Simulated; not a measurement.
Entries from a set of simulations; values are calculated unless marked as measured.

```xyz
5
Lattice="3.346 0.000 0.000 0.000 3.346 0.000 0.000 0.000 3.346" Properties=species:S:1:pos:R:3 pbc="T T T" subject="BeAgH3 (built on the sites of a database entry of NaBeH3): phonons and vibrational spectra" method="DFT PBEsol, scalar-relativistic, plane waves, PAW" program="unnamed code" settings_of_one_run="cutoff 420 eV, 12×12×12 k-mesh, 4×4×4 q-mesh, Methfessel-Paxton occupations, smearing width 0.2 eV" cost="3 runs, 11 min in all on 4 threads of Intel Xeon Platinum 8259CL at 2.50GHz (Skylake/Cascade Lake), shared host (the runs of this entry)" notes="The structure was built from a prototype and need not be the compound’s stable phase. The program’s warnings: eigensolver not converged and vibrations at or below zero. With no gap, or one that is small against the smearing, the frequencies hang on the k mesh and the smearing, most of all near Kohn anomalies. A phonon run warned that its eigensolver left some bands unconverged in a pass. The starting cell was built on a prototype and not taken from a measurement, so the phase need not exist. These are harmonic frequencies at zero temperature: anharmonic shifts, linewidths and thermal expansion are left out." space_group_within_0p01_a="Pm-3m" volume_per_atom="7.49 Å³" electronic_character="no gap on this mesh" highest_optical_mode_at_the_zone_centre_no_lo_to_term="1058 cm⁻¹" lowest_optical_zone_centre_mode="-467 cm⁻¹" lowest_mode_on_the_q_mesh_acoustic_modes_at_gamma_apart="-896 cm⁻¹" highest_frequency_on_the_path_or_at_a_solved_wavevector="1570 cm⁻¹" imaginary_modes_on_the_4x4x4_q_mesh="yes"
Ag    1.673    1.673    1.673
Be    0.000    0.000    0.000
H     0.000    0.000    1.673
H     1.673    0.000    0.000
H     0.000    1.673    0.000
```

[Logs are printed without paths, hosts, clocks, repeated set-up lines and the standing remarks that a program may print on its own settings, such as how far it seeks lower states.]

[Hosts, paths, dates, database ids (printed as entryN), source tags and the programs' standing remarks are cut or masked in the printed files.]
